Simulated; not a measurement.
Records of electronic-structure calculations.

### Simulated STM of 1T-PbSTe, 2 layers, AA

The cell holds 6 atoms: 2 Te, 2 Pb and 2 S. Its edges and angles: a = 3.739 Å, b = 3.739 Å, c = 27.707 Å, α = 90.0°, β = 90.0°, γ = 120.0°. Vacuum lies along c.

```xyz
6
Lattice="3.7390 0.0000 0.0000 -1.8695 3.2381 0.0000 0.0000 0.0000 27.7069" Properties=species:S:1:pos:R:3
Te    1.8695    1.0794    8.5000
Pb    0.0000    0.0000   10.9897
S     0.0000    2.1587   12.7180
Te    1.8695    1.0794   14.9324
Pb    0.0000    0.0000   17.6489
S     0.0000    2.1587   19.2069
```

| Quantity | Value |
| --- | --- |
| method | plane-wave DFT, PBE-D3(BJ), built-in PAW; Tersoff-Hamann images (and 1 further level or step) |
| program | unnamed code |
| settings of one run | cutoff 420 eV, 18×18×1 k-mesh, smearing width 0.05 eV, surface 1T-PbSTe, 2 layers, AA, biases (-0.8, -2, -3, 0.8, 2, 3) V, heights (2.5, 4) Å |
| cost | 4 runs, 8.7 min in all on 2 threads of Arm Neoverse N1, shared host (the runs of this entry) |
| notes | The program’s warnings: published levels not confirmed and xc potential rough in thin density. Spin-orbit coupling is left out, which matters for the bands of elements this heavy. |
| work function | 5.93 eV |
| filled states, sample bias -0.8 V, setpoint the mean density at 2.5 Å | corrugation 0.74 Å, highest over S |
| filled states, sample bias -0.8 V, setpoint the mean density at 4 Å | corrugation 0.29 Å, highest over S |
| filled states, sample bias -2 V, setpoint the mean density at 2.5 Å | corrugation 0.61 Å, highest over S |
| filled states, sample bias -2 V, setpoint the mean density at 4 Å | corrugation 0.23 Å, highest over S |
| filled states, sample bias -3 V, setpoint the mean density at 2.5 Å | corrugation 0.60 Å, highest over S |
| filled states, sample bias -3 V, setpoint the mean density at 4 Å | corrugation 0.24 Å, highest over S |
| empty states, sample bias +0.8 V, setpoint the mean density at 2.5 Å | corrugation 0.80 Å, highest over S |
| empty states, sample bias +0.8 V, setpoint the mean density at 4 Å | corrugation 0.24 Å, highest over S |
| empty states, sample bias +2 V, setpoint the mean density at 2.5 Å | corrugation 0.66 Å, highest over S |
| empty states, sample bias +2 V, setpoint the mean density at 4 Å | corrugation 0.19 Å, highest over S |
| empty states, sample bias +3 V, setpoint the mean density at 2.5 Å | corrugation 0.60 Å, highest over S |
| empty states, sample bias +3 V, setpoint the mean density at 4 Å | corrugation 0.26 Å, highest over S |

The bright spots lie over S in the filled states and over S in the empty states, with corrugations from 0.19 to 0.80 Å. Between 3 and 5 Å the density falls as exp(−2κz) with κ from 1.17 to 1.49 Å⁻¹, so the current drops by a factor of 10 to 20 per ångström.

[Logs are printed without paths, hosts, clocks, repeated set-up lines and the standing remarks that a program may print on its own settings, such as how far it seeks lower states.]

[Hosts, paths, dates, database ids (printed as entryN), source tags and the programs' standing remarks are cut or masked in the printed files.]
